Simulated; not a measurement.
## 1T-SbSBr monolayer in a perpendicular field

Aim: how the 1T-SbSBr monolayer screens a field along its normal, and what the field does to its bands. A positive field points along +c.

Calculated with an electronic-structure code; plane-wave DFT, PBE-D3(BJ), built-in PAW (set soft_1); PAW set soft_1.

## 1. The starting structure

The cell holds 3 atoms: 1 Br, 1 Sb and 1 S. Its edges and angles: a = 4.056 Å, b = 4.056 Å, c = 36.602 Å, α = 90.0°, β = 90.0°, γ = 120.0°. Vacuum lies along c.

## 2. Relaxing the slab

The starting cell is a guess, so the in-plane lattice and the atoms are relaxed first, with the slab cut off from its images along the normal.

Input file input.yaml:

```yaml
crystal:
  lattice:
    - [4.05625, 0.0, 0.0]
    - [-2.028125, 3.5128155441, 0.0]
    - [0.0, 0.0, 36.6017541663]
  atoms:
    - { symbol: Br, position: [0.6666666667, 0.3333333333, 0.4617265042] }
    - { symbol: Sb, position: [0.0, 0.0, 0.505202869] }
    - { symbol: S, position: [0.3333333333, 0.6666666667, 0.5382734958] }
  periodic: [true, true, false]
kpoints:
  mp_grid: { grid: [12, 12, 1] }
hamiltonian:
  xc: pbe
  dispersion: d3bj
  pseudopotentials: { kind: paw, paw: { folder: soft_1 } }
scf:
  occupations: { method: fermi_dirac, width: 0.05 }
  convergence: { dr2_threshold: 1.0e-09 }
relax:
  f_tol: 0.004
  max_steps: 90
  cell: {}
output:
  write_potential: true
  write_density: true
  volumetric_format: npy
```

Run with:

```sh
dft run input.yaml --threads 2 --pin off --max-ram 3072MiB --backend cpu --events-out ev --progress --plain --runs-dir out
```

Numbers of over 12 decimals in the logs are rounded to 6 here.

The program printed:

```text
Warning: relax.cell: scf.convergence.dr2_threshold = 1e-9 eV is looser than the 1.83055291896e-10 eV advised for a relaxation that steers and ends on the stress (1e-10 eV for each atom of the cell: 3, times the square of relax.cell.stress_2d_tol = 0.05 N/m over 12.8 Å (the atoms' height at the walk's start and 5 Å past either face), 3.906e-2 GPa, over a crystal's default 0.05). What an SCF threshold leaves in a stress goes as its square root, and in the free energy as the threshold itself, and one threshold admits the most on a small cell: [figures from the program's tests cut] Set scf.convergence.dr2_threshold to 1.83055291896e-10 eV or tighter. [rest of the remark cut]
Engine: dft, aarch64-unknown-linux-gnu
Pseudopotentials: kind: paw
Pseudopotential: Br, paw, valence charge 7, recommended cutoff 420 eV (normal), soft_1/Br.paw
Pseudopotential: Sb, paw, valence charge 15, recommended cutoff 420 eV (normal), soft_1/Sb.paw
Pseudopotential: S, paw, valence charge 6, recommended cutoff 420 eV (normal), soft_1/S.paw
Functional definition: PBE
  parameter kappa = 0.804
  parameter beta = 0.066725
  exchange = pbe_x(kappa = kappa, mu = beta*pi^2/3)
  correlation = pbe_c(beta = beta)
Crystal: 3 atoms, lattice volume = 521.533 Å³
Basis set: ecut = 420 eV, 10203 PW (Γ), exchange–correlation on 60×60×500 points (8 copies of the dense FFT grid, shifted against one another)
Bands: 18, of which v1, the nominal top of the filled ones, is band 14 counted from 1 (13 counted from 0)
Symmetry: 6 space group operations
Space group: P3m1 (ITA 156), of the structure as read, at distance tolerance 8.0e-5 Å
k-points: 19 of 144 (time reversal used)
Non-local potential: Br, projectors of the file, l = 0: 2, l = 1: 2, l = 2: 2
Non-local potential: Sb, projectors of the file, l = 0: 2, l = 1: 2, l = 2: 2, l = 3: 1
Non-local potential: S, projectors of the file, l = 0: 2, l = 1: 2, l = 2: 1
PAW form: soft (Blöchl's): semilocal exchange-correlation on the pseudo side does not see the compensation charge
PAW one-centre angular grid: Br, 110 points (default); XC on 64 Gauss nodes
PAW one-centre angular grid: Sb, 590 points (default); XC on 64 Gauss nodes
PAW one-centre angular grid: S, 110 points (default); XC on 64 Gauss nodes
Initial density: superposition of atomic densities (neutral atoms: chi_scale 0, normalization atom)
Initial wavefunctions: pseudopotential atomic-orbital guess
Functional: x = pbe(κ = 0.804, μ = 0.219515), c = pbe(β = 0.066725)
SCF iter   1: F=—  HF=-10171.951078 eV  |F-HF|=—  |Δ(HF+E_count)|=         —  Δρ=1.37e-2  dr2=2.45e0  ethr=3.10e-3  ⟨swp⟩=16.5  Hψ=3376  notcnv=0
preconditioner: auto → Resta (q_TF=auto, 1.676 Å⁻¹)  ε∞=1.5  [insulator: Δε(μ)=1.223 eV  Ē_g=10.015 eV  σ=0.050 eV  W_gap=1.00  n_scr=18 (ndim 8)  ℏωp=6.9 eV  f_vac=0.812  D(μ)=0.00/eV (n_scr^D=0)  ε∞_Penn≈1.5  vacuum switching on, ρ_ref=7.3e-3 e/Å³]
SCF iter   2: F=—  HF=-10171.777564 eV  |F-HF|=—  |Δ(HF+E_count)|=   1.74e-1  Δρ=1.06e-2  dr2=3.77e0  ethr=3.10e-3  ⟨swp⟩=6.1  Hψ=1016  notcnv=0
SCF iter   3: F=—  HF=-10171.486876 eV  |F-HF|=—  |Δ(HF+E_count)|=   2.91e-1  Δρ=5.66e-3  dr2=1.09e0  ethr=3.10e-3  ⟨swp⟩=5.8  Hψ=1044  notcnv=0
SCF iter   4: F=—  HF=-10171.382722 eV  |F-HF|=—  |Δ(HF+E_count)|=   1.04e-1  Δρ=2.86e-3  dr2=1.15e-1  ethr=3.10e-3  ⟨swp⟩=3.2  Hψ=548  notcnv=0
SCF iter   5: F=—  HF=-10171.374617 eV  |F-HF|=—  |Δ(HF+E_count)|=   8.11e-3  Δρ=5.46e-4  dr2=1.66e-3  ethr=4.10e-4  ⟨swp⟩=4.1  Hψ=678  notcnv=0
SCF iter   6: F=—  HF=-10171.375194 eV  |F-HF|=—  |Δ(HF+E_count)|=   5.77e-4  Δρ=2.28e-4  dr2=4.44e-4  ethr=5.93e-6  ⟨swp⟩=3.4  Hψ=813  notcnv=0
SCF iter   7: F=—  HF=-10171.375193 eV  |F-HF|=—  |Δ(HF+E_count)|=   8.56e-7  Δρ=5.55e-5  dr2=2.46e-5  ethr=1.59e-6  ⟨swp⟩=3.1  Hψ=704  notcnv=0
SCF iter   8: F=—  HF=-10171.375166 eV  |F-HF|=—  |Δ(HF+E_count)|=   2.65e-5  Δρ=1.81e-5  dr2=5.10e-6  ethr=8.77e-8  ⟨swp⟩=3.5  Hψ=769  notcnv=0
SCF iter   9: F=—  HF=-10171.375166 eV  |F-HF|=—  |Δ(HF+E_count)|=   6.60e-7  Δρ=3.69e-6  dr2=8.36e-8  ethr=1.82e-8  ⟨swp⟩=2.6  Hψ=480  notcnv=0
SCF iter  10: F=—  HF=-10171.375153 eV  |F-HF|=—  |Δ(HF+E_count)|=   1.28e-5  Δρ=1.53e-6  dr2=9.86e-9  ethr=2.98e-10  ⟨swp⟩=3.1  Hψ=776  notcnv=0
SCF iter  11: F=—  HF=-10171.375153 eV  |F-HF|=—  |Δ(HF+E_count)|=  8.69e-10  Δρ=4.62e-7  dr2=3.76e-9  ethr=3.52e-11  ⟨swp⟩=2.6  Hψ=675  notcnv=0
SCF iter  12: F=-10171.375153 eV  HF=-10171.375153 eV  |F-HF|=2.62e-10  |Δ(HF+E_count)|=  3.77e-10  Δρ=1.47e-7  dr2=4.11e-10  ethr=3.57e-12  ⟨swp⟩=10.1  Hψ=2828  notcnv=0
SCF 1 converged in 12 iterations: F = -10171.375153 eV  dr2 = 4.11e-10
  greatest PAW one-centre occupation: 0.997 electrons in one spin orbital (limit 2), on the Sb atom at site 1 (counted from 0), in its partial waves of l = 2
relax step   1: F+E_penalty+E_count = -10171.37515299 eV  Δ(F+E_penalty+E_count) = +0.000e0 eV  max|allowed force component| = 1.642e0 eV/Å  Δτ_max = 0.0000 Å  P = +2.013 N/m  Ω = 521.533 Å³  fix = [c, alpha, beta]  reactions: c +0.000 N/m  (12 SCF iters, accepted)
Crystal: 3 atoms, lattice volume = 523.048 Å³
Basis set: ecut = 420 eV, 10227 PW (Γ), exchange–correlation on 60×60×500 points (8 copies of the dense FFT grid, shifted against one another)
Initial density: handed on by an earlier stage of this run
Initial wavefunctions: those handed on with the density
iter 1 solved again at ethr=1.12e-3 eV; its pass at ethr=3.10e-3 eV (dr2=3.13e-1 eV) is discarded
SCF iter   1: F=—  HF=-10171.694467 eV  |F-HF|=—  |Δ(HF+E_count)|=         —  Δρ=2.80e-3  dr2=3.35e-1  ethr=1.12e-3  ⟨swp⟩=1.8  Hψ=2592  notcnv=0
preconditioner: auto → Resta (q_TF=auto, 1.675 Å⁻¹)  ε∞=1.5  [insulator: Δε(μ)=1.172 eV  Ē_g=9.322 eV  σ=0.050 eV  W_gap=1.00  n_scr=18 (ndim 8)  ℏωp=6.9 eV  f_vac=0.806  D(μ)=0.00/eV (n_scr^D=0)  ε∞_Penn≈1.5  vacuum switching on, ρ_ref=6.3e-3 e/Å³]
SCF iter   2: F=—  HF=-10171.825203 eV  |F-HF|=—  |Δ(HF+E_count)|=   1.31e-1  Δρ=6.26e-3  dr2=1.87e0  ethr=1.12e-3  ⟨swp⟩=5.6  Hψ=1115  notcnv=0  recentre
SCF iter   3: F=—  HF=-10171.655651 eV  |F-HF|=—  |Δ(HF+E_count)|=   1.70e-1  Δρ=1.31e-3  dr2=3.25e-2  ethr=1.12e-3  ⟨swp⟩=5.3  Hψ=936  notcnv=0
SCF iter   4: F=—  HF=-10171.651050 eV  |F-HF|=—  |Δ(HF+E_count)|=   4.60e-3  Δρ=3.93e-4  dr2=6.53e-4  ethr=1.16e-4  ⟨swp⟩=4.5  Hψ=739  notcnv=0  defer=1
SCF iter   5: F=—  HF=-10171.651123 eV  |F-HF|=—  |Δ(HF+E_count)|=   7.32e-5  Δρ=2.09e-4  dr2=1.50e-4  ethr=2.33e-6  ⟨swp⟩=3.6  Hψ=769  notcnv=0
SCF iter   6: F=—  HF=-10171.651148 eV  |F-HF|=—  |Δ(HF+E_count)|=   2.46e-5  Δρ=5.34e-5  dr2=2.17e-5  ethr=5.34e-7  ⟨swp⟩=2.3  Hψ=632  notcnv=0
[...]
SCF iter   6: F=—  HF=-10171.659811 eV  |F-HF|=—  |Δ(HF+E_count)|=   1.13e-6  Δρ=1.20e-5  dr2=5.15e-7  ethr=2.98e-8  ⟨swp⟩=3.0  Hψ=717  notcnv=0
SCF iter   7: F=—  HF=-10171.659800 eV  |F-HF|=—  |Δ(HF+E_count)|=   1.13e-5  Δρ=2.08e-6  dr2=2.09e-8  ethr=1.84e-9  ⟨swp⟩=2.9  Hψ=649  notcnv=0
SCF iter   8: F=—  HF=-10171.659800 eV  |F-HF|=—  |Δ(HF+E_count)|=   1.13e-8  Δρ=5.75e-7  dr2=1.06e-9  ethr=7.47e-11  ⟨swp⟩=3.2  Hψ=713  notcnv=0
SCF iter   9: F=-10171.659800 eV  HF=-10171.659800 eV  |F-HF|=4.37e-11  |Δ(HF+E_count)|=   1.44e-9  Δρ=9.95e-8  dr2=4.78e-11  ethr=3.57e-12  ⟨swp⟩=12.1  Hψ=2622  notcnv=0
SCF 3 converged in 9 iterations: F = -10171.659800 eV  dr2 = 4.78e-11
relax step   3: F+E_penalty+E_count = -10171.65979996 eV  Δ(F+E_penalty+E_count) = -8.705e-3 eV  max|allowed force component| = 2.693e-1 eV/Å  Δτ_max = 0.0523 Å  P = -1.456 N/m  Ω = 522.282 Å³  energy of the carried Pulay correction = -1.005e-5 eV  fix = [c, alpha, beta]  reactions: c -0.000 N/m  (9 SCF iters, accepted)
[...]
relax step   4: F+E_penalty+E_count = -10171.69140108 eV  Δ(F+E_penalty+E_count) = -3.160e-2 eV  max|allowed force component| = 2.313e-2 eV/Å  Δτ_max = 0.0388 Å  P = -0.847 N/m  Ω = 507.809 Å³  energy of the carried Pulay correction = +1.868e-4 eV  fix = [c, alpha, beta]  reactions: c -0.000 N/m  (10 SCF iters, accepted)
[...]
relax step   5: F+E_penalty+E_count = -10171.70406258 eV  Δ(F+E_penalty+E_count) = -1.266e-2 eV  max|allowed force component| = 5.976e-2 eV/Å  Δτ_max = 0.0385 Å  P = +0.009 N/m  Ω = 489.753 Å³  energy of the carried Pulay correction = +4.402e-4 eV  fix = [c, alpha, beta]  reactions: c +0.000 N/m  (10 SCF iters, accepted)
[...]
relax step   6: F+E_penalty+E_count = -10171.70425890 eV  Δ(F+E_penalty+E_count) = -1.963e-4 eV  max|allowed force component| = 5.740e-3 eV/Å  Δτ_max = 0.0049 Å  P = -0.010 N/m  Ω = 490.367 Å³  energy of the carried Pulay correction = +4.314e-4 eV  fix = [c, alpha, beta]  reactions: c -0.000 N/m  (7 SCF iters, accepted)
[...]
relax step   7: F+E_penalty+E_count = -10171.70426324 eV  Δ(F+E_penalty+E_count) = -4.343e-6 eV  max|allowed force component| = 2.598e-4 eV/Å  Δτ_max = 0.0007 Å  P = +0.000 N/m  Ω = 490.302 Å³  energy of the carried Pulay correction = +4.324e-4 eV  fix = [c, alpha, beta]  reactions: c +0.000 N/m  (6 SCF iters, accepted)
Basis set: ecut = 420 eV, 9723 PW (Γ), exchange–correlation on 54×54×500 points (8 copies of the dense FFT grid, shifted against one another)
Initial wavefunctions: pseudopotential atomic-orbital guess (no wavefunctions were taken with the density)
iter 1 solved again at ethr=5.67e-6 eV; its pass at ethr=3.10e-3 eV (dr2=1.59e-3 eV) is discarded
SCF iter   1: F=—  HF=-10171.703904 eV  |F-HF|=—  |Δ(HF+E_count)|=         —  Δρ=1.90e-5  dr2=6.57e-7  ethr=5.67e-6  ⟨swp⟩=4.6  Hψ=4712  notcnv=0
eigensolver tolerance schedule: the retry pair's looser diagonalisation over-reported the residual by 2415.65 of it (diagonalisation noise at an unbounded share of the residual, at the tolerance the schedule requests for it); recorded, not acted on — ethr = c·dr2/N_el stays at c = 1.0e-1
preconditioner: auto → Resta (q_TF=auto, 1.693 Å⁻¹)  ε∞=1.6  [insulator: Δε(μ)=1.456 eV  Ē_g=9.265 eV  σ=0.050 eV  W_gap=1.00  n_scr=18 (ndim 8)  ℏωp=7.1 eV  f_vac=0.801  D(μ)=0.00/eV (n_scr^D=0)  ε∞_Penn≈1.6  vacuum switching on, ρ_ref=6.2e-3 e/Å³]
SCF iter   2: F=—  HF=-10171.703895 eV  |F-HF|=—  |Δ(HF+E_count)|=   9.34e-6  Δρ=9.43e-6  dr2=4.20e-7  ethr=2.35e-9  ⟨swp⟩=5.4  Hψ=1197  notcnv=0
SCF iter   3: F=—  HF=-10171.703895 eV  |F-HF|=—  |Δ(HF+E_count)|=   1.22e-7  Δρ=6.74e-6  dr2=1.23e-6  ethr=1.50e-9  ⟨swp⟩=3.1  Hψ=630  notcnv=0  recentre
SCF iter   4: F=—  HF=-10171.703895 eV  |F-HF|=—  |Δ(HF+E_count)|=   5.61e-8  Δρ=3.76e-6  dr2=2.97e-7  ethr=1.50e-9  ⟨swp⟩=2.8  Hψ=489  notcnv=0
SCF iter   5: F=—  HF=-10171.703895 eV  |F-HF|=—  |Δ(HF+E_count)|=   4.77e-9  Δρ=1.06e-6  dr2=2.62e-9  ethr=1.06e-9  ⟨swp⟩=1.7  Hψ=409  notcnv=0
SCF iter   6: F=-10171.703895 eV  HF=-10171.703895 eV  |F-HF|=6.48e-10  |Δ(HF+E_count)|=  1.09e-11  Δρ=4.41e-7  dr2=3.35e-10  ethr=3.57e-12  ⟨swp⟩=17.7  Hψ=3441  notcnv=0
SCF 8 converged in 6 iterations: F = -10171.703895 eV  dr2 = 3.35e-10
relax step   8: F+E_penalty+E_count = -10171.70389466 eV  Δ(F+E_penalty+E_count) = +3.686e-4 eV  max|allowed force component| = 4.192e-4 eV/Å  Δτ_max = 0.0000 Å  P = -0.001 N/m  Ω = 490.302 Å³  fix = [c, alpha, beta]  reactions: c -0.000 N/m  stress off target by 9.62e-4 N/m on what of the cell is left free  SCF on the basis re-selected at this cell (its energy is not comparable with the rows above)  (6 SCF iters)
basis re-selected at this cell: Δ(F+E_penalty+E_count) = +3.686e-4 eV, ΔP = -0.001 N/m vs the last step (what re-selecting the basis moved, of the pressure what is left beyond the Pulay correction that the steps carried, after the strain that the cell walked since its last selection, with what the two solves' SCF thresholds leave and, on support functions, any second-order correction that the steps lacked; it is no measure of the basis error at this ecutwfc). The dense FFT grid was sized anew with the basis: this SCF ran on 27×27×250 points, the steps before it on 30×30×250, so part of this shift can come from that change (see relax.cell in the input reference). [rest of the remark cut]
SCF converged after 6 iterations
Free energy (F): -10171.703895 eV
Harris-Foulkes:  -10171.703895 eV  (|F-HF|=6.48e-10)
Internal energy: -10171.703895 eV  (E = F + TS)
E sigma→0 (E₀):  -10171.703895 eV
Entropy (-TS):   -0.000000 eV (-0.000 meV/atom)
Fermi energy:    -5.338506 eV
--- Per-component energies (eV) ---
  E_band       = -559.763466
  E_kinetic    = 396.212035
  E_local      = -42722.079911  (includes V_loc(G=0)·N_el)
  E_nonlocal   = 473.170606
  E_hartree    = 20968.914066
  E_xc         = -384.590386
  E_vxc        = -281.822799  (∫ρ·V_xc dr)
  E_paw        = -7460.711134  (= ΣΔE_a)
  E_vpaw       = -363.072490  (= ΣTr[D̂ρ^β])
  E_aug_tail   = 0.000132  (compensation charges beyond the density's cutoff)
  E_ewald      = 18558.071605
  E_disp       = -0.690908  (pairwise vdW)
  E_smearing   = -0.000000  (= −TS)
  E_closure    = 0.000000  (closes the sum)
  Σ components = -10171.703895   (vs F -10171.703895, Δ=0.00e0)
--- Forces (eV/Å), atoms counted from 1 ---
  atom   1  Br     0.00000000     0.00000000    -0.00012341
  atom   2  Sb     0.00000000     0.00000000    -0.00029537
  atom   3  S      0.00000000    -0.00000000     0.00041935
  max |Σ_I F_I| component: 5.76e-7 eV/Å
--- 2D stress c σ (N/m, compression-positive) ---
       -0.000962      -0.000000      -0.000000
        0.000000      -0.000962      -0.000000
       -0.000000      -0.000000      -0.000000
  P = ½ c Tr σ = -0.0010 N/m
--- Band table (eV; the first three rows and the last of 19) ---
  k-point 0: bands = [... 10 lower, -7.9325, -7.4371, -7.4371, -6.6345, -4.6906, -3.5511, -3.5511, -0.5046]
  k-point 1: bands = [... 10 lower, -8.0815, -7.6765, -7.4156, -6.3574, -4.4183, -3.5881, -3.4355, -0.4063]
  k-point 2: bands = [... 10 lower, -8.3604, -7.9694, -7.4274, -6.1501, -4.1347, -3.2740, -3.1593, -0.2394]
  k-point 18: bands = [... 10 lower, -9.8489, -8.1247, -7.9225, -6.4966, -2.9905, -2.6179, -2.0397, 1.3628]
  the weakly bound empty levels are not read free of the cell's end (no_gap_told)
--- Relaxed structure (7 steps of the walk, 7 accepted, 1 SCFs on fresh bases) ---
  F+E_penalty+E_count = -10171.70389466 eV   max|allowed force component| = 4.192e-4 eV/Å   (the final SCF, on the basis selected at the relaxed cell)
  cell:  # Å, volume = 490.3017 Å³
    - [3.932923, 0.0, 0]
    - [-1.966462, 3.406011, 0]
    - [0, 0, 36.6017541663]
  atoms:
    - { symbol: Br, position: [0.666667, 0.333333, 0.453521] }
    - { symbol: Sb, position: [9.862798947452354e-19, 0, 0.506680] }
    - { symbol: S, position: [0.333333, 0.666667, 0.545002] }
```

It took 61 s on 2 threads of Arm Neoverse V2, shared host; peak memory 0.7 GiB; 2 min of CPU time.

The steps of the relaxation:

```csv
step,energy less that of the first step (eV),largest force component (eV/Å),volume (Å³)
1,0.0000,1.6421,521.53
2,-0.2759,0.2686,523.05
3,-0.2846,0.2693,522.28
4,-0.3162,0.0231,507.81
5,-0.3289,0.0598,489.75
6,-0.3291,0.0057,490.37
7,-0.3291,0.0003,490.30
8*,-0.3287,0.0004,490.30
```

Relaxation steps marked * repeat the geometry before them on a plane-wave basis chosen anew for their cell, so energy and pressure can jump there.

Forces are held to the 6 operations that the run works with; a distortion that breaks them can't arise in this run.

```csv
cell as run,before,after,change
a (Å),4.056,3.933,-3.0 %
b (Å),4.056,3.933,-3.0 %
```

The atoms that moved most (Å, along periodic axes as changes of fractional coordinates times the final cell, across vacuum about the mean position):

```csv
atom,dx,dy,dz,length
Br1,0.000,0.000,-0.300,0.300
S3,0.000,0.000,0.246,0.246
Sb2,0.000,0.000,0.054,0.054
```

Final coordinates:

```xyz
3
Lattice="3.9329 0.0000 0.0000 -1.9665 3.4060 0.0000 0.0000 0.0000 36.6018" Properties=species:S:1:pos:R:3
Br    1.9665    1.1353   16.5997
Sb    0.0000    0.0000   18.5454
S     0.0000    2.2707   19.9480
```

The lattice constant a goes from 4.056 to 3.933 Å.

(Part 1 of 2 ends here.)

[Logs are printed without paths, hosts, clocks, repeated set-up lines and the standing remarks that a program may print on its own settings, such as how far it seeks lower states.]

[Hosts, paths, dates, database ids (printed as entryN), source tags and the programs' standing remarks are cut or masked in the printed files.]

[Maps of the electrostatic potential energy from the program leave out the sawtooth potential of an applied field or a dipole correction, so their vacuum need not be flat; planar profiles and work functions include it.]
